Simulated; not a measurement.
# C(111) slab, H on the bottom face (272 atoms): cost and accuracy of settings, part 2 of 2

One fixed geometry of C(111) slab, H on the bottom face (272 atoms) is solved on a ladder of settings. A setting counts as converged where the r.m.s. difference of forces stays under 1 % of the r.m.s. force.

Kohn-Sham DFT, PBE+D4, PAW (set soft_2), plane waves.

The cell: 256 C and 16 H. Beside vacuum, support functions can miss their usual error bounds without a warning. The main run has no spin polarisation.

So far. Step 5 (Support functions medium): Forces differ from the reference by 1.8 meV/Å r.m.s., 0.14 % of their size, well within a tolerance of 1 %; the energy by -3.9 meV/atom. Step 6 (Γ point alone): Forces differ from the reference by 41 meV/Å r.m.s., 3.1 % of their size, over a tolerance of 1 %; the energy by +32 meV/atom. The setting is coarser than the default on purpose.

### Step 8. The reference in detail (continued)

Electrostatic potential energy in the ca plane at fractional y = 0.000, with atoms of C and H within 0.2 Å of it. With pseudopotentials it is smooth inside the atoms' cores, unlike the true potential.

Ten even steps from '0' (-54 eV) to '9' (12 eV):
```
9999999999999966600599999999972048512799999999
9999999999999999877899988899987688877889988899
9999999999999999998889887789888899988789887789
9999999999999999998889877789888899988789877789
9999999999999999988889988889988889888889888889
9999999999999977722689999999974258623799999999
9999999999999922400389999999950017200599999999
9999999999999955500489999999960037400699999999
9999999999999999866889998999986578756899988999
9999999999999999998889888889878899988889887888
9999999999999999998789877788877899988788877788
9999999999999999988889988889888889988889888889
9999999999999999854799999899985358745899998899
9999999999999834500489999999960017300599999999
9999999999999834400489999999970017300599999999
9999999999999988744789999999986468734799988999
9999999999999999988889988889888889888889888889
9999999999999999998789887789877899988788877788
9999999999999999998889988889888899988889887889
9999999999999999866899999899986578856899998899
9999999999999955500599999999971027400589999999
9999999999999822300499999999960007300489999999
9999999999999987623799999999984258623799999999
9999999999999999988889988899988889888889888889
9999999999999999998789887789888899988789877788
9999999999999999998889887789888899988789877788
9999999999999999877899998899987788867889988889
9999999999999966611699999999972048401689999999
9999999999999813400389999999960017200599999999
```
Columns run along c (16.0 Å, from fractional 0.00 to 0.61 of the cell; values clipped at the 3rd and 97th percentile), rows up along a (10.1 Å). Atoms in or near the plane, at fractional coordinates: C at (0.23, 0.25), C at (0.41, 0.25), C at (0.47, 0.25), C at (0.23, 0.50), C at (0.41, 0.50), C at (0.47, 0.50), C at (0.23, 0.75), C at (0.41, 0.75), C at (0.47, 0.75), C at (0.23, 0.00), C at (0.41, 0.00), C at (0.47, 0.00), H at (0.19, 0.25), H at (0.19, 0.50) and more.

Mean Löwdin charges: C +0.01, H +0.17 e (they miss 0.44 % of the electrons, so they add up to more than the cell's charge). Charges this small depend on the projection, at times even in sign. Within 0.4 eV of the Fermi level the largest share is C p (87 % of the projected weight). The potential slopes across the vacuum by 0.36 eV/Å: the slab bears a dipole, and with periodic images along the normal there is no flat vacuum level to read.

### Step 9. Structure statistics

These statistics describe the geometry on which the runs were made.

Normalised to the volume that the atoms fill. Pair distribution functions g(r), in bins of 0.1 Å:

| r (Å) | total | C-C | C-H | H-H |
| --- | --- | --- | --- | --- |
| 0.95 | 0.00 | 0.00 | 0.00 | 0.00 |
| 1.05 | 0.36 | 0.00 | 3.24 | 0.00 |
| 1.15 | 0.11 | 0.00 | 0.98 | 0.00 |
| 1.25 | 0.00 | 0.00 | 0.00 | 0.00 |
| 1.35 | 0.00 | 0.00 | 0.00 | 0.00 |
| 1.45 | 0.51 | 0.57 | 0.00 | 0.00 |
| 1.55 | 6.51 | 7.35 | 0.00 | 0.00 |
| 1.65 | 0.13 | 0.15 | 0.00 | 0.00 |
| 1.75 | 0.00 | 0.00 | 0.00 | 0.00 |
| 1.85 | 0.00 | 0.00 | 0.00 | 0.00 |
| 1.95 | 0.00 | 0.00 | 0.00 | 0.00 |
| 2.05 | 0.00 | 0.00 | 0.00 | 0.00 |
| 2.15 | 0.30 | 0.00 | 2.72 | 0.00 |
| 2.25 | 0.05 | 0.00 | 0.44 | 0.00 |
| 2.35 | 0.00 | 0.00 | 0.00 | 0.00 |
| 2.45 | 1.83 | 2.01 | 0.00 | 14.60 |
| 2.55 | 6.18 | 6.74 | 0.00 | 60.20 |
| 2.65 | 0.04 | 0.02 | 0.26 | 0.00 |
| 2.75 | 0.41 | 0.00 | 3.70 | 0.00 |
| 2.85 | 0.13 | 0.15 | 0.00 | 0.00 |
| 2.95 | 4.99 | 5.64 | 0.00 | 0.00 |
| 3.05 | 0.33 | 0.38 | 0.00 | 0.00 |
| 3.15 | 0.00 | 0.00 | 0.00 | 0.00 |
| 3.25 | 0.02 | 0.00 | 0.20 | 0.00 |
| 3.35 | 0.13 | 0.00 | 1.14 | 0.00 |
| 3.45 | 0.15 | 0.02 | 1.14 | 0.00 |
| 3.55 | 1.58 | 1.77 | 0.10 | 0.00 |
| 3.65 | 0.23 | 0.26 | 0.00 | 0.00 |
| 3.75 | 0.00 | 0.00 | 0.00 | 0.00 |
| 3.85 | 2.16 | 2.43 | 0.06 | 0.00 |
| 3.95 | 1.10 | 1.14 | 0.88 | 0.00 |
| 4.05 | 0.00 | 0.00 | 0.02 | 0.00 |
| 4.15 | 0.15 | 0.00 | 1.36 | 0.00 |
| 4.25 | 0.15 | 0.05 | 0.94 | 0.00 |
| 4.35 | 4.24 | 4.68 | 0.21 | 21.40 |
| 4.45 | 0.73 | 0.73 | 0.70 | 3.54 |
| 4.55 | 0.41 | 0.37 | 0.79 | 0.00 |
| 4.65 | 2.46 | 2.71 | 0.50 | 0.00 |
| 4.75 | 0.05 | 0.03 | 0.17 | 0.00 |
| 4.85 | 0.00 | 0.00 | 0.00 | 0.00 |
| 4.95 | 0.22 | 0.12 | 0.99 | 0.80 |
| 5.05 | 1.74 | 1.87 | 0.22 | 17.50 |
| 5.15 | 0.18 | 0.06 | 1.06 | 0.38 |
| 5.25 | 2.60 | 2.89 | 0.40 | 0.00 |

Bonds by pair of elements; cutoffs follow the first minimum of g(r), held within bounds set by covalent radii, and pairs that aren't listed don't count as bonded:

| pair A-B | cutoff (Å) | bonds | mean length (Å) | spread (Å) | shortest (Å) | B about A | A about B |
| --- | --- | --- | --- | --- | --- | --- | --- |
| C-C | 1.85 | 496 | 1.54 | 0.028 | 1.46 | 3.88 | 3.88 |
| C-H | 1.34 | 16 | 1.08 | 0.022 | 1.03 | 0.062 | 1 |

How many atoms have how many bonded neighbours:

| element | mean | 1 | 3 | 4 |
| --- | --- | --- | --- | --- |
| C | 3.94 | 0 | 16 | 240 |
| H | 1 | 16 | 0 | 0 |

Bond angles, per cent of each kind in bins of 5°:

| angle (°) | C-C-C | C-C-H |
| --- | --- | --- |
| 100–105 | 0.1 | 2.1 |
| 105–110 | 63.0 | 45.8 |
| 110–115 | 36.9 | 52.1 |

Bond angles (no mean is given where the spread exceeds 20°):

| angle | count | mean (°) | spread (°) |
| --- | --- | --- | --- |
| C-C-C | 1440 | 109 | 1.6 |
| C-C-H | 48 | 110 | 1.6 |

Bond length by coordination (bonds to H left out):

| element | coordination | atoms | mean bond length (Å) |
| --- | --- | --- | --- |
| C | 3 | 16 | 1.55 |
| C | 4 | 240 | 1.54 |

For some of the pairs, g(r) has its first main peak near 1.54 Å (C-C), 1.08 Å (C-H) and 2.52 Å (H-H). With the cutoffs above, 94 % of C atoms have 4 and all H atoms have 1 bonded neighbour. The C-C-C angle averages 109° with a spread of 1.6°.

Local excerpt of 13 atoms (numbers count through the whole input) about C47, which has 3 bonded neighbours where the commonest count for C is 4; x, y, z are measured from there.

| atom | x | y | z | distance (Å) | bonds | Löwdin charge (e) | Fx | Fy | Fz (eV/Å) |
| --- | --- | --- | --- | --- | --- | --- | --- | --- | --- |
| C47 | 0.00 | 0.00 | 0.00 | 0.00 | 3 | 0.01 | 0.81 | 0.23 | -4.23 |
| C32 | 0.04 | -1.43 | -0.52 | 1.52 | 4 | 0.00 | -0.30 | -0.86 | 4.79 |
| C16 | -1.23 | 0.75 | -0.52 | 1.53 | 4 | 0.00 | 0.16 | -0.04 | 4.47 |
| C48 | 1.29 | 0.71 | -0.52 | 1.56 | 4 | 0.00 | 0.26 | 1.16 | 5.59 |
| C15 | -2.48 | 0.00 | 0.01 | 2.48 | 3 | 0.02 | -0.01 | 0.60 | -4.18 |
| C31 | -1.25 | -2.19 | 0.03 | 2.52 | 3 | -0.01 | 1.05 | 0.45 | -4.09 |
| C175 | -1.23 | 2.20 | 0.01 | 2.52 | 3 | 0.04 | -0.25 | -0.42 | -4.42 |
| C45 | 1.33 | 0.73 | -2.01 | 2.52 | 4 | 0.04 | -1.53 | 0.27 | -1.71 |
| C13 | -1.19 | 0.76 | -2.09 | 2.52 | 4 | 0.04 | -0.66 | -0.64 | 0.74 |
| C79 | 1.33 | -2.15 | 0.01 | 2.53 | 3 | 0.03 | -0.84 | 0.18 | -4.29 |
| C29 | 0.04 | -1.46 | -2.09 | 2.55 | 4 | 0.04 | -0.30 | 1.03 | 0.55 |
| C95 | 2.57 | 0.04 | 0.03 | 2.57 | 3 | -0.01 | -0.26 | -1.05 | -3.93 |
| C223 | 1.34 | 2.20 | 0.03 | 2.58 | 3 | -0.01 | -1.05 | -0.64 | -3.84 |

The column of bonds counts only the pairs C-C within 1.85 Å, C-H within 1.34 Å; other neighbours, such as metal atoms beside each other in a compound, aren't counted, and periodic images can show an atom twice.

### Step 10. Summary of results

```json
{
 "free energy per atom": "-237.0257 eV/atom",
 "r.m.s. force component": "1.304 eV/Å",
 "wall time of the 5 DFT runs": "43 min"
}
```

**Reading.** No finished run tests a higher cutoff or a denser k-mesh on its own, so convergence there is open, and in a cell without a clear gap sampling can be the largest error. Of the numerical variants, support functions medium (0.14 %) stays within 1 % of the reference; Γ point alone (3.1 %) and cutoff 250 eV (9.9 %) lie over 1 %. The change to functional r2SCAN+D4 (500 eV) moves the forces by 68 meV/Å r.m.s. (5.2 %). Differences between support functions and plane waves include what basis error the plane-wave run still has.

61 levels are partly filled, by over 2 % (on the run's k-points): no clear gap opens at this level. Levels of broken or missing bonds inside a gap of the host would look the same. With the cutoffs above, 94 % of C atoms have 4 and all H atoms have 1 bonded neighbour.

**Limits.** The geometry was built by rule, was displaced at random and isn't relaxed at this level: its force components are 1.3 eV/Å r.m.s. The slab bears a dipole and has periodic images along its normal, so a spurious field crosses the vacuum.

Wall times in the study that this comes from, which may hold more runs than are used here (HC16, 272 atoms), all on 8 threads of Arm Neoverse V1, shared host:

| run | level | k-mesh | cutoff | wall time |
| --- | --- | --- | --- | --- |
| SCF and DOS | PBE+D4 | 2×2×1 | 420 eV | 9.7 min |
| SCF and DOS | r2SCAN+D4 | 2×2×1 | 500 eV | 19 min |
| SCF and DOS (altered settings) | PBE+D4 | 2×2×1 | 250 eV | 5.7 min |
| SCF | PBE+D4, medium-accuracy support functions | 2×2×1 | 420 eV | 6.8 min |
| SCF and DOS (altered settings) | PBE+D4 | 1×1×1 | 420 eV | 2 min |

[Logs are printed without paths, hosts, clocks, repeated set-up lines and the standing remarks that a program may print on its own settings, such as how far it seeks lower states.]

[Hosts, paths, dates, database ids (printed as entryN), source tags and the programs' standing remarks are cut or masked in the printed files.]
